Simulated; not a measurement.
In doubt: masses and optical values from hybrid runs of this build are listed as unsure, which bears on the screening that GW takes from such a start.

Rows from a G0W0 calculation on BAs (honeycomb bilayer) (G0W0 on HSE06, plane waves, PAW; PAW set soft_1; 3×3×1 mesh, 264 empty bands, screening to 52 eV, PAW set soft_1 files), in eV. Spin-orbit coupling is left out.

| row | k | band | start | Σx | Σc at the solution | Vxc |
| --- | --- | --- | --- | --- | --- | --- |
| A | (0.333, 0.333, 0.000) | v1 | -4.861 | -14.575 | 1.433 | -13.427 |
| B | (0.333, 0.333, 0.000) | c1 | -4.315 | -6.467 | -3.772 | -10.247 |
| C | (0.333, 0.333, 0.000) | v2 | -5.663 | -14.261 | 1.738 | -12.711 |
| D | (0.333, 0.333, 0.000) | c2 | -3.719 | -6.686 | -4.025 | -10.733 |

Q: Give the quasiparticle energies and the shift of each level.

The quasiparticle equation reads E = start + Σx + Σc(E) − Vxc.

| row | E (eV) | shift (eV) |
| --- | --- | --- |
| A | -4.577 | +0.285 |
| B | -4.306 | +0.008 |
| C | -5.475 | +0.188 |
| D | -3.697 | +0.022 |

The gap over the computed points goes from 0.55 eV to 0.27 eV.

Limits: not at the basis limit; coarse mesh for a sheet; no spin-orbit coupling.

Run time: 1.7 min on 4 threads of Arm Neoverse V1, shared host (G0W0, HSE06, BAs, 4 atoms, k-mesh 3×3×1, cutoff 420 eV, 264 empty bands, screening cutoff 52 eV, contour deformation).

[Runs of the session that timed out or met a known fault of the program may be left out.]

[Cells called generated may have been cut or substituted from an entry of the Crystallography Open Database or the Materials Project.]

[Hosts, paths, dates, database ids (printed as entryN), source tags and the programs' standing remarks are cut or masked in the printed files.]
